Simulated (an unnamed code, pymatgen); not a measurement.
## What cell gives these lines?

Radiation: neutrons of λ = 2.52 Å. One phase. Its formula is SrMn4.

Calculated pattern (pymatgen): kinematic powder neutron diffraction, constant wavelength, bound coherent scattering lengths of natural elements, Lorentz factor 1/(sin² θ cos θ), nuclear scattering alone, no thermal factor. Listed are all lines between 0° and 80°.

| 2θ (°) | I |
| --- | --- |
| 29.224 | 84.8 |
| 40.312 | 100.0 |
| 53.935 | 10.9 |
| 59.471 | 0.1 |
| 60.601 | 3.8 |
| 62.521 | 0.4 |
| 79.781 | 8.0 |

**Task.** Index the lines, give the cell and say what the absences tell of the space group.

The lines index on tetragonal axes, where 1/d² = (h² + k²)/a² + l²/c². Least squares over the listed lines gives 1/a² = 0.064767 and 1/c² = 0.010021 Å⁻².

```
2θ (°)  1/d² obs  hkl  1/d² calc
29.224   0.04009  002    0.04009
40.312   0.07479  101    0.07479
53.935   0.12953  110    0.12953
59.471   0.15496  103    0.15496
60.601   0.16034  004    0.16034
62.521   0.16962  112    0.16962
79.781   0.25907  200    0.25907
```

Cell: a = 3.9294 Å, c = 9.9894 Å; volume 154.2 Å³.

All indices obey h+k+l=2n, so the lattice is body-centred (I). The space group sets no further condition on zones or rows. Absences alone leave I4, I-4, I4/m, I422, I4mm, I-4m2, I-42m and I4/mmm; intensities must choose among them.

In the model, 2 formula units of SrMn4 fill the cell, 15.4 Å³ a site, density 6.62 g/cm³.

The structure behind the pattern is SrMn₄ in I4/mmm (no. 139):

| site | atom | x | y | z |
| --- | --- | --- | --- | --- |
| 2a | Sr | 0 | 0 | 0 |
| 4d | Mn | 1/2 | 0 | 1/4 |
| 4e | Mn | 1/2 | 1/2 | 0.1417 |

The structure is made up (other elements in a known structure type) and was relaxed with DFT (PBEsol) in that symmetry; it need not be stable.

Run times and hardware (SrMn4), all on 4 threads of Arm Neoverse V2, shared host:

| program | run | level | atoms | k-mesh | cutoff | wall time |
| --- | --- | --- | --- | --- | --- | --- |
| pymatgen | neutron powder pattern | – | – | – | – | 1.4 s |
| unnamed code | cell relaxation | PBEsol, spin-polarised | 5 | 9×9×9 | 420 eV | 2.2 min |

[Logs are printed without paths, hosts, clocks, repeated set-up lines and the standing remarks that a program may print on its own settings, such as how far it seeks lower states.]

[A formula made up here can match a known compound.]
